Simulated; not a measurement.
# Phonon-limited resistivity of SmMn2Ge2 (I4/mmm), part 2 of 3

The plan: relax SmMn2Ge2 (I4/mmm), check its phonons, and, if the lattice is stable, compute its Eliashberg function and ρ(T).

DFT PBEsol, scalar-relativistic, plane waves, PAW, the trivalent lanthanide norm-conserving with 4f in the core; PAW set nc+soft_1.

So far. Step 2 (Rough relaxation): The largest force is now 0.0037 eV/Å and the largest stress component 0.17 GPa. Step 3 (Relaxation): The largest force is now 3.7e-4 eV/Å and the largest stress component 0.0012 GPa. The relaxed cell has a = 3.922, c = 10.702 Å (conventional setting).

## (4) Tight relaxation

Residual forces and stress shift phonon frequencies, so the cell is relaxed again, with tight thresholds and the mesh and smearing of this input.

input.yaml reads:

```yaml
crystal:
  lattice:
    - [-1.9611405946, 1.9611405946, 5.3511399315]
    - [1.9611405946, -1.9611405946, 5.3511399315]
    - [1.9611405946, 1.9611405946, -5.3511399315]
  atoms:
    - { symbol: Sm, position: [0.0, 0.0, 0.0] }
    - { symbol: Mn, position: [0.75, 0.25, 0.5], spin: 2.13 }
    - { symbol: Mn, position: [0.25, 0.75, 0.5], spin: 2.13 }
    - { symbol: Ge, position: [0.621616323, 0.621616323, 0.0] }
    - { symbol: Ge, position: [0.378383677, 0.378383677, 0.0] }
kpoints:
  mp_grid: { grid: [9, 9, 9] }
hamiltonian:
  xc: pbesol
  pseudopotentials:
    kind: paw
    paw:
      Sm: "pseudopotentials/pbe/nc/lanthanide_3plus/Sm.nc.paw"
      folder: soft_1
    xc_functional: pbe
scf:
  occupations: { method: gaussian, width: 0.15 }
output:
  forces: true
  stress: true
  eigenvalues: true
  populations: true
magnetization:
  spin_polarized: true
relax:
  adjacent_minimum: "off"
  f_tol: 0.001
  max_steps: 60
  cell: { stress_tol: 0.01 }
```

Launch:

```sh
$ dft run input.yaml --threads 8 --pin off --max-ram 20480MiB --backend cpu --events-out ev --progress --plain --runs-dir out
```

Numbers of over 12 decimals in the logs are rounded to 6 here.

The program printed:

```text
[the first part of the log is left out]
  atom   4  Ge     0.00000000     0.00000000    -0.00092591
  atom   5  Ge    -0.00000000     0.00000000     0.00092591
  max |Σ_I F_I| component: 5.20e-18 eV/Å
--- Stress (GPa, compression-positive) ---
       -0.001857       0.000000       0.000000
        0.000000      -0.001857       0.000000
        0.000000       0.000000      -0.001967
  P = ⅓ Tr σ = -0.0019 GPa (-0.019 kbar)
--- Band table (eV; the first three rows and the last of 150) ---
[...]
- [1.960330, 1.960330, -5.359629]
  atoms:
    - { symbol: Sm, position: [0, 0, 0] }
    - { symbol: Mn, position: [0.75, 0.250000, 0.500000] }
    - { symbol: Mn, position: [0.250000, 0.75, 0.500000] }
    - { symbol: Ge, position: [0.621504, 0.621504, 0] }
    - { symbol: Ge, position: [0.378496, 0.378496, 0] }
--- Löwdin populations: 5 sites ---
  site symbol       q [e]    m [muB]
     0     Sm     10.8189    -0.1475
     1     Mn     14.3955     2.1408
     2     Mn     14.3955     2.1408
     3     Ge     14.5030    -0.1559
     4     Ge     14.5030    -0.1559
  spilling = 0.005566 (of n_electrons = 69.000000)
```

Wall time 43 s (8 threads of Arm Neoverse V2, shared host); peak memory 1.1 GiB.

The steps of the relaxation:

| step | energy less that of the first step (eV) | largest force component (eV/Å) | pressure (GPa) | volume (Å³) |
| --- | --- | --- | --- | --- |
| 1 | 0.0000 | 0.0154 | 0.10 | 82.32 |
| 2 | -0.0001 | 0.0093 | 0.04 | 82.37 |
| 3 | -0.0001 | 0.0009 | 0.00 | 82.39 |
| 4 | -0.0001 | 0.0009 | 0.00 | 82.39 |

The log counts 1 steps on a newly chosen plane-wave basis, not all of them marked here; energy and pressure can jump at such steps.

| conventional cell, symmetrised | before | after | change |
| --- | --- | --- | --- |
| a (Å) | 3.922 | 3.921 | -0.0 % |
| b (Å) | 3.922 | 3.921 | -0.0 % |
| c (Å) | 10.702 | 10.719 | +0.2 % |
| volume (Å³/atom) | 16.46 | 16.48 | +0.1 % |

Final coordinates:

```xyz
5
Lattice="-1.9603 1.9603 5.3596 1.9603 -1.9603 5.3596 1.9603 1.9603 -5.3596" Properties=species:S:1:pos:R:3 pbc="T T T"
Sm    0.0000    0.0000    0.0000
Mn    0.0000    1.9603    2.6798
Mn    1.9603    0.0000    2.6798
Ge    0.0000    0.0000    6.6621
Ge    0.0000    0.0000    4.0572
```

Numbers from this step:

```
magnetization          : 3.817 μB
absolute magnetization : 4.550 μB
site moments           : -0.06761, 1.949, 1.949, -0.05908, -0.05908 μB
pressure               : -0.001894 GPa
volume per atom        : 16.48 Å³/atom
```

The largest force is now 9.3e-4 eV/Å and the largest stress component 0.0020 GPa, small enough for phonons.

## (5) Resistivity: q 2×2×2, k 6×6×6, scattering 12×12×12

A first run on coarse meshes.

input.yaml reads:

```yaml
crystal:
  lattice:
    - [-1.960329941, 1.960329941, 5.3596291579]
    - [1.960329941, -1.960329941, 5.3596291579]
    - [1.960329941, 1.960329941, -5.3596291579]
  atoms:
    - { symbol: Sm, position: [0.0, 0.0, 0.0] }
    - { symbol: Mn, position: [0.75, 0.25, 0.5], spin: 2.14 }
    - { symbol: Mn, position: [0.25, 0.75, 0.5], spin: 2.14 }
    - { symbol: Ge, position: [0.6215041513, 0.6215041513, 0.0] }
    - { symbol: Ge, position: [0.3784958487, 0.3784958487, 0.0] }
kpoints:
  mp_grid: { grid: [6, 6, 6] }
hamiltonian:
  xc: pbesol
  pseudopotentials:
    kind: paw
    paw:
      Sm: "pseudopotentials/pbe/nc/lanthanide_3plus/Sm.nc.paw"
      folder: soft_1
    xc_functional: pbe
scf:
  occupations: { method: gaussian, width: 0.15 }
output:
  eigenvalues: true
  populations: true
magnetization:
  spin_polarized: true
phonons:
  method: dfpt
  qmesh: [2, 2, 2]
  temperatures: { t_max: 1000, t_step: 50 }
  qpath:
    path:
      - [[0.0, 0.0, 0.0], [0.0, 0.0, 0.5], [0.25, 0.25, 0.25], [0.0, 0.5, 0.0], [0.0, 0.0, 0.0], [0.5, 0.5, -0.5], [0.28344482, 0.71655518, -0.28344482]]
      - [[-0.28344482, 0.28344482, 0.28344482], [0.0, 0.0, 0.0]]
      - [[0.0, 0.0, 0.5], [-0.06688964, 0.06688964, 0.5]]
      - [[0.5, 0.5, -0.06688964], [0.5, 0.5, -0.5]]
    npoints: 10
  electrical_resistivity:
    mesh: [12, 12, 12]
    temperatures: [20.0, 50.0, 80.0, 100.0, 150.0, 200.0, 273.0, 300.0, 400.0, 500.0, 600.0, 800.0]
  electron_occupations: "off"
```

The program printed:

```text
Warning: phonons: the dynamical matrix that this run interpolates holds no multipole term above the dipole-dipole one, and a site of this crystal is no centre of inversion, so its interpolated transverse optical and acoustic branches and sound speeds can stay off near Gamma, and the density of states and the thermodynamics with them. What a run solves at a wave vector of phonons.qpoints, Gamma apart, where the deck admits one, is free of this, and under fd what a larger phonons.supercell samples
[...]
Crystal: 5 atoms, lattice volume = 82.386 Å³
Basis set: ecut = 680.284656 eV, 3363 PW (Γ), exchange–correlation on 108×108×108 points (8 copies of the dense FFT grid, shifted against one another)
Bands: 44, of which v1, the nominal top of the filled ones, is band 35 counted from 1 (34 counted from 0)
Symmetry: 16 space group operations
[...]
k-points: 30 of 216
[...]
Starting moments: Σ|m| = 4.28 μB on 2 of 5 sites
[...]
SCF 1 converged in 14 iterations: F = -17335.031038 eV  dr2 = 2.25e-8
[...]
a single point of the input's cell can leave the moments in the input for a lower state (scf.lower_state_search): this run first made a single point of its cell. This run's own SCFs start from the density of the state that the single point found, with the moments in the input. The single point stayed on the moments in the input.
[...]
Stability of the state it starts from, as read at its close in the collinear treatment: not read negative (Ritz values of 1 − χ₀K, real part plus size of imaginary part, from 0.73 to 1.1, by its mixing steps under the symmetry group of the SCF that read it); its run was given moments
[...]
SCF iter   8: F=-17335.031038 eV  HF=-17335.031038 eV  |F-HF|=3.64e-12  |Δ(HF+E_count)|=  3.64e-12  Δρ=2.47e-8 (↑2.47e-8 ↓1.95e-8)  dr2=1.70e-12  dr2_m=6.02e-15  M=3.729 μB ∫|m|=4.502 μB  ethr=1.00e-12  ⟨swp⟩=4.7  Hψ=11050  notcnv=0
SCF 2 converged in 8 iterations: F = -17335.031038 eV  dr2 = 1.70e-12
[...]
SCF iter   1: F=—  HF=-17335.030935 eV  |F-HF|=—  |Δ(HF+E_count)|=         —  Δρ=1.66e-7 (↑1.66e-7 ↓1.63e-7)  dr2=3.42e-11  dr2_m=1.99e-12  M=3.729 μB ∫|m|=4.502 μB  β_m=0.30  ethr=4.64e-8  ⟨swp⟩=4.9  Hψ=17853  notcnv=0
eigensolver tolerance schedule: the retry pair's looser diagonalisation over-reported the residual by 937268.65 of it (diagonalisation noise at an unbounded share of the residual, at the tolerance the schedule requests for it); recorded, not acted on — ethr = c·dr2/N_el stays at c = 1.0e-1
[...]
SCF iter   2: F=—  HF=-17335.031038 eV  |F-HF|=—  |Δ(HF+E_count)|=   1.04e-4  Δρ=7.41e-8 (↑7.41e-8 ↓5.83e-8)  dr2=1.23e-11  dr2_m=2.18e-13  M=3.729 μB ∫|m|=4.502 μB  β_m=0.26  ethr=1.00e-12  ⟨swp⟩=4.1  Hψ=8015  notcnv=0
SCF iter   3: F=-17335.031038 eV  HF=-17335.031038 eV  |F-HF|=3.64e-12  |Δ(HF+E_count)|=  1.09e-11  Δρ=3.56e-8 (↑3.56e-8 ↓3.31e-8)  dr2=1.31e-12  dr2_m=1.07e-13  M=3.729 μB ∫|m|=4.502 μB  ethr=1.00e-12  ⟨swp⟩=5.6  Hψ=7108  notcnv=0
SCF 3 converged in 3 iterations: F = -17335.031038 eV  dr2 = 1.31e-12
phonons: the bands overlap, so this run is a metal and interpolates without the dipole-dipole term. If the crystal is really an insulator or semiconductor, its LO-TO splitting is missing
NSCF: frozen V_eff on 30 k-points
[...]
DFPT response loops at q = (0, 0, 0) (fractional): preconditioner auto → Kerker (q_TF=auto, 2.649 Å⁻¹) (partly filled bands, converged f_vac=0.000); β = 1.00, the filter's whole step (`scf.mixing.beta` (0.30) is not read by the response loops under this deck's `scf.mixing.preconditioner`; to damp them name `kerker` or `kerker_dos`, under which they read `scf.mixing.beta`, and type it under 1.00, their step now; both keys bind the ground state too); Broyden in place of MSR1
[...]
SCF iter   8: F=-17335.031038 eV  HF=-17335.031038 eV  |F-HF|=7.28e-12  |Δ(HF+E_count)|=  3.64e-12  Δρ=2.46e-8 (↑2.46e-8 ↓1.99e-8)  dr2=1.70e-12  dr2_m=4.99e-15  M=3.729 μB ∫|m|=4.502 μB  ethr=1.00e-12  ⟨swp⟩=1.9  Hψ=6215  notcnv=0
SCF 4 converged in 8 iterations: F = -17335.031038 eV  dr2 = 1.70e-12
[...]
SCF converged after 8 iterations
Magnetization: 3.7291 μB (36.3646 up, 32.6354 down)
Absolute magnetization: 4.5000 μB (∫|ρ↑−ρ↓|, with the PAW one-centre terms)
[...]
Per-site moments (μB) at R_I (Å): [(-0.073317, 1.263498), (1.920174, 0.988286), (1.920174, 0.988286), (-0.060103, 0.988286), (-0.060103, 0.988286)]
Free energy (F): -17335.031038 eV
[...]
Internal energy: -17334.996480 eV  (E = F + TS)
E sigma→0 (E₀):  -17335.013759 eV
Entropy (-TS):   -0.034559 eV (-6.912 meV/atom)
Fermi energy:    14.462432 eV
[...]
--- Band table (eV; the first three rows and the last of 60) ---
  k-point 0 ↑: bands = [... 31 lower, 13.1881, 13.3577, 13.8697, 13.9177, 13.9457, 13.9457, 15.0960, 17.1374, ... 5 higher]
  k-point 1 ↑: bands = [... 31 lower, 13.1861, 13.3541, 13.6168, 13.6549, 13.9096, 14.0361, 15.0043, 15.3059, ... 5 higher]
  k-point 2 ↑: bands = [... 31 lower, 12.6419, 12.7895, 13.3054, 13.4025, 13.6364, 14.0921, 15.1002, 15.3950, ... 5 higher]
  k-point 29 ↓: bands = [... 31 lower, 13.3318, 13.9456, 15.9303, 15.9303, 16.3420, 16.5059, 16.5080, 17.5913, ... 5 higher]
--- Phonons (Γ-DFPT): 6 representative perturbations + reference (Σ response iterations 27) ---
  ASR residual: 5.239e-5 → 0.000e0 eV/Å²; symmetrization residual: 3.975e-7 eV/Å²
  ASR residual per site (eV/Å²): 5.04e-6 5.24e-5 5.24e-5 3.69e-6 3.69e-6
  Γ frequencies (cm⁻¹): 0.00 0.00 0.00 127.45 134.51 134.51 142.83 142.83 233.13 238.80 275.29 275.29 281.96 296.82 296.82
--- Phonons (arbitrary-q DFPT): 4 irreducible q on the 2×2×2 mesh ---
  q = [0.0000, 0.0000, 0.0000] (star 1, of the zone-centre solve; hermiticity 6.54e-8, symmetrization 6.27e-13): -0.00 -0.00 0.00 127.45 134.51 134.51 142.83 142.83 233.13 238.80 275.29 275.29 281.96 296.82 296.82
  q = [0.0000, 0.0000, -0.5000] (star 2, 6 solved perturbations in 342 linear systems a pass and spin channel, the states on 68 of 216 k-point pairs; hermiticity 4.07e-8, symmetrization 7.16e-13): 79.54 95.84 111.97 112.80 138.65 155.85 156.56 200.30 201.77 213.10 214.62 283.83 286.70 287.24 296.64
  q = [0.0000, -0.5000, 0.0000] (star 4, 9 solved perturbations on 68 of 216 k-point pairs; hermiticity 4.24e-8, symmetrization 1.43e-12): 92.14 99.45 118.03 121.46 125.42 135.36 161.41 168.61 186.88 256.54 258.61 285.86 290.22 290.65 295.76
[...]
sum rule: each row above includes the acoustic sum rule's correction from the zone centre's row sums; it moved no ω² by more than (0.51 cm⁻¹)²
  mesh force constants: q→R imaginary residual 1.53e-17; ASR residual 5.239e-5 → 0.000e0 eV/Å²; symmetrization residual 7.105e-15 eV/Å²
  interpolated dispersion: 94 rows × 15 modes
  density of states and harmonic sums: on the 18×18×22 q-mesh, interpolated from the force constants of a 2×2×2 supercell (no non-analytic term)
  largest difference from the sums on the solved wave vectors: F 8.93e-2 eV, S 1.22e-4 and C_V 3.23e-5 eV/K
  zero-point energy: 0.175896 eV/cell   skipped modes (ω ≤ 0): 3   left out of the sums: 2.81e-5 of the cell's modes: C_V's classical limit lies that fraction below 3 k_B per atom; for a crystal, a wire or a layer, F and S can be off by more, and a phonons.interpolated_qmesh denser along its periods is the remedy for the sampling
--- Electrical resistivity: potentials and phonons of a 2×2×2 supercell ---
  scattering by harmonic phonons alone, with no dipole-dipole term; scattering by other electrons, impurities, surfaces and spin disorder is left out, and so is spin–orbit coupling
  the resistivity is that of a variational response, whose dependence on the energy is improved iteratively
  at the Fermi level of each mesh (of a tensor a third of its trace):
           mesh   spin    states/(eV spin)  plasma energy (eV)         λ      λ_tr    ħω_log (meV)
       12×12×12     up              1.0732              2.8481    0.2566    0.2648          16.438
       12×12×12   down              1.8418              2.1941    0.3234    0.3381          18.381
          6×6×6     up              1.0542              2.7510    0.2490    0.2541          16.557
          6×6×6   down              1.8051              2.2015    0.3123    0.3349          18.562
          3×3×3     up              1.5361              3.3587    0.3357    0.3506          17.308
          3×3×3   down              1.6154              2.2558    0.3053    0.2941          19.135
  resistivity on the deck's mesh, µΩ·cm:
     T (K)       trace/3  mesh converged            xx            yy            zz    lowest order   relaxation time
     20.00     3.5816e-2              no     4.3832e-2     4.3832e-2     1.9782e-2       7.0866e-2         4.3299e-2
     50.00      1.3402e0              no      1.6364e0      1.6364e0     7.4776e-1        1.7287e0          1.3089e0
     80.00      4.2329e0              no      5.2038e0      5.2038e0      2.2911e0        4.7669e0          4.0466e0
    100.00      6.4992e0              no      8.0117e0      8.0117e0      3.4741e0        7.0482e0          6.2035e0
    150.00      1.2377e1              no      1.5303e1      1.5303e1      6.5248e0        1.2906e1          1.1827e1
    200.00      1.8148e1              no      2.2456e1      2.2456e1      9.5331e0        1.8704e1          1.7362e1
    273.00      2.6338e1              no      3.2585e1      3.2585e1      1.3843e1        2.7025e1          2.5220e1
    300.00      2.9322e1              no      3.6270e1      3.6270e1      1.5426e1        3.0077e1          2.8084e1
    400.00      4.0274e1              no      4.9769e1      4.9769e1      2.1284e1        4.1348e1          3.8594e1
    500.00      5.1191e1              no      6.3194e1      6.3194e1      2.7184e1        5.2685e1          4.9066e1
    600.00      6.2168e1              no      7.6670e1      7.6670e1      3.3163e1        6.4189e1          5.9601e1
    800.00      8.4519e1              no      1.0407e2      1.0407e2      4.5421e1        8.7940e1          8.1069e1
  mean free path at 20 K (of a tensor a third of its trace): 7355 nm by what each carries, 4769 by the Fermi surface alone
  Hall coefficient in a weak field at 20 K (a third of the trace): 4.424e-10 m³/C (as a tensor it moves by 3.3 % between the two finest meshes); by each state's relaxation time: 4.703e-10 m³/C; by a constant relaxation time: 3.694e-10 m³/C
[...]
the resistivity times a path that all electrons share, by the Fermi surface of the deck's mesh alone (a third of the trace): 1.656e-15 Ω·m²
  not converged in the mesh (λ; λ_tr; the resistivity at 20 K by 5.54 %; the resistivity at 50 K by 5.13 %; the resistivity at 80 K by 4.90 %; the resistivity at 100 K by 4.91 %; the resistivity at 150 K by 4.98 %; the resistivity at 200 K by 5.04 %; the resistivity at 273 K by 5.21 %; the resistivity at 300 K by 5.27 %; the resistivity at 400 K by 5.48 %; the resistivity at 500 K by 5.56 %; the resistivity at 600 K  [...]
  vibrations of 8 cells: unjudged by the run; compare a larger repeat
  the changes of the potential over all sites missed a rigid shift's by 0.00 % (the site terms' by 0.08 %)
  between the force constants' wavevectors the phonons are obtained by Fourier interpolation alone: phonons.electron_occupations is off
--- Löwdin populations: 5 sites ---
  site symbol       q [e]    m [muB]
     0     Sm     10.8197    -0.1614
     1     Mn     14.3975     2.1081
     2     Mn     14.3975     2.1081
     3     Ge     14.5004    -0.1590
     4     Ge     14.5004    -0.1590
  spilling = 0.005571 (of n_electrons = 69.000000)
```

Run time: 15 min. Hardware: 8 threads; peak memory 3.3 GiB; 1.9 h of CPU time.

The column dr2 measures how far the density is from self-consistency, as an energy; F and HF (Harris–Foulkes) agree once it is small.

Numbers from this step:

```yaml
magnetization: 3.729 μB
absolute_magnetization: 4.500 μB
site_moments: -0.07332, 1.920, 1.920, -0.06010, -0.06010 μB
zero_point_energy: 0.1759 eV/cell
share_of_imaginary_modes_in_the_plain_interpolation_between_solved_wavevectors: 0
highest_frequency_solved_or_plainly_interpolated: 301.7 cm⁻¹
debye_temperature_second_moment: 380 K
resistivity_at_300_k: 29.32 μΩ cm, mean of the axes
resistivity_times_mean_free_path: 19.48, 19.48, 10.72 × 10⁻¹⁶ Ω m² (xx, yy, zz)
coupling_constant_lambda_spin_up: 0.2566
coupling_constant_lambda_spin_down: 0.3234
log_mean_phonon_energy_omega_log_spin_up: 16.44 meV
log_mean_phonon_energy_omega_log_spin_down: 18.38 meV
density_of_states_at_the_fermi_level_spin_up: 1.073 states/eV a spin and cell
density_of_states_at_the_fermi_level_spin_down: 1.842 states/eV a spin and cell
transport_coupling_constant_lambda_tr_spin_up: 0.2719, 0.2719, 0.2505 (xx, yy, zz)
```

Solved on the 2×2×2 mesh alone; all other wavevectors are interpolated. The phonon branches at the labelled points (cm⁻¹):

| point | branch 1 | branch 2 | branch 3 | branch 4 | branch 12 | branch 13 | branch 14 | branch 15 |
| --- | --- | --- | --- | --- | --- | --- | --- | --- |
| Γ | 0 | 0 | 0 | 128 | 275 | 282 | 297 | 297 |
| halfway | 73 | 85 | 111 | 115 | 280 | 285 | 291 | 297 |
| X | 80 | 96 | 112 | 113 | 284 | 287 | 287 | 297 |
| halfway | 84 | 98 | 107 | 110 | 284 | 286 | 287 | 297 |
| P | 90 | 99 | 104 | 104 | 285 | 285 | 287 | 296 |
| halfway | 92 | 96 | 104 | 112 | 284 | 285 | 290 | 298 |
| N | 92 | 100 | 118 | 122 | 286 | 290 | 291 | 296 |
| halfway | 59 | 74 | 97 | 120 | 280 | 285 | 293 | 296 |
| Γ | 0 | 0 | 0 | 128 | 275 | 282 | 297 | 297 |
| halfway | 50 | 50 | 68 | 122 | 274 | 286 | 297 | 297 |
| M | 83 | 83 | 98 | 103 | 273 | 290 | 296 | 296 |
| halfway | 76 | 95 | 96 | 114 | 279 | 284 | 296 | 296 |
| S | 84 | 109 | 120 | 124 | 284 | 288 | 293 | 297 |
| jump to S0 | 84 | 109 | 120 | 124 | 284 | 288 | 293 | 297 |
| halfway | 73 | 78 | 98 | 115 | 282 | 288 | 290 | 296 |
| Γ | 0 | 0 | 0 | 128 | 275 | 282 | 297 | 297 |
| jump to X | 80 | 96 | 112 | 113 | 284 | 287 | 287 | 297 |
| halfway | 79 | 96 | 112 | 113 | 284 | 287 | 287 | 297 |
| R | 78 | 97 | 112 | 113 | 284 | 286 | 287 | 298 |
| jump to G | 78 | 97 | 112 | 113 | 284 | 286 | 287 | 298 |
| halfway | 67 | 98 | 110 | 128 | 280 | 281 | 286 | 301 |
| M | 83 | 83 | 98 | 103 | 273 | 290 | 296 | 296 |

One curve a spin channel. Eliashberg function α²F against phonon energy:

| phonon energy (meV) | α²F up | α²F tr up | α²F down | α²F tr down |
| --- | --- | --- | --- | --- |
| 2 | 1.0e-4 | 0 | 1.3e-4 | 3.4e-5 |
| 4 | 0.00146 | 4.2e-4 | 0.00279 | 0.00146 |
| 6 | 0.00473 | 0.00242 | 0.00795 | 0.00655 |
| 8 | 0.0150 | 0.0129 | 0.0250 | 0.0240 |
| 10 | 0.0918 | 0.108 | 0.0584 | 0.0662 |
| 12 | 0.108 | 0.127 | 0.0985 | 0.105 |
| 14 | 0.0811 | 0.0933 | 0.109 | 0.111 |
| 16 | 0.0735 | 0.0601 | 0.0813 | 0.0857 |
| 18 | 0.196 | 0.200 | 0.200 | 0.218 |
| 20 | 0.0524 | 0.0668 | 0.0411 | 0.0401 |
| 22 | 0.0557 | 0.0602 | 0.0666 | 0.0741 |
| 24 | 0.0853 | 0.0953 | 0.113 | 0.124 |
| 26 | 0.0213 | 0.0156 | 0.0341 | 0.0331 |
| 28 | 0.0251 | 0.0174 | 0.0565 | 0.0562 |
| 30 | 0.0444 | 0.0405 | 0.185 | 0.179 |
| 32 | 0.0160 | 0.0148 | 0.0462 | 0.0456 |
| 34 | 0.0326 | 0.0303 | 0.0731 | 0.0654 |
| 36 | 0.182 | 0.139 | 0.238 | 0.280 |

Resistivity, by row:

| T (K) | ρ_xx (μΩ cm) | ρ_yy | ρ_zz | ρ by Ziman's lowest order, mean | ρ by relaxation times, mean | within 2 % of the coarser mesh |
| --- | --- | --- | --- | --- | --- | --- |
| 20 | 0.04383 | 0.04383 | 0.01978 | 0.07087 | 0.0433 | no |
| 50 | 1.636 | 1.636 | 0.7478 | 1.729 | 1.309 | no |
| 80 | 5.204 | 5.204 | 2.291 | 4.767 | 4.047 | no |
| 100 | 8.012 | 8.012 | 3.474 | 7.048 | 6.204 | no |
| 150 | 15.3 | 15.3 | 6.525 | 12.91 | 11.83 | no |
| 200 | 22.46 | 22.46 | 9.533 | 18.7 | 17.36 | no |
| 273 | 32.59 | 32.59 | 13.84 | 27.03 | 25.22 | no |
| 300 | 36.27 | 36.27 | 15.43 | 30.08 | 28.08 | no |
| 400 | 49.77 | 49.77 | 21.28 | 41.35 | 38.59 | no |
| 500 | 63.19 | 63.19 | 27.18 | 52.69 | 49.07 | no |
| 600 | 76.67 | 76.67 | 33.16 | 64.19 | 59.6 | no |
| 800 | 104.1 | 104.1 | 45.42 | 87.94 | 81.07 | no |

(Part 2 of 3 ends here.)

[Logs are printed without paths, hosts, clocks, repeated set-up lines and the standing remarks that a program may print on its own settings, such as how far it seeks lower states.]

[Hosts, paths, dates, database ids (printed as entryN), source tags and the programs' standing remarks are cut or masked in the printed files.]
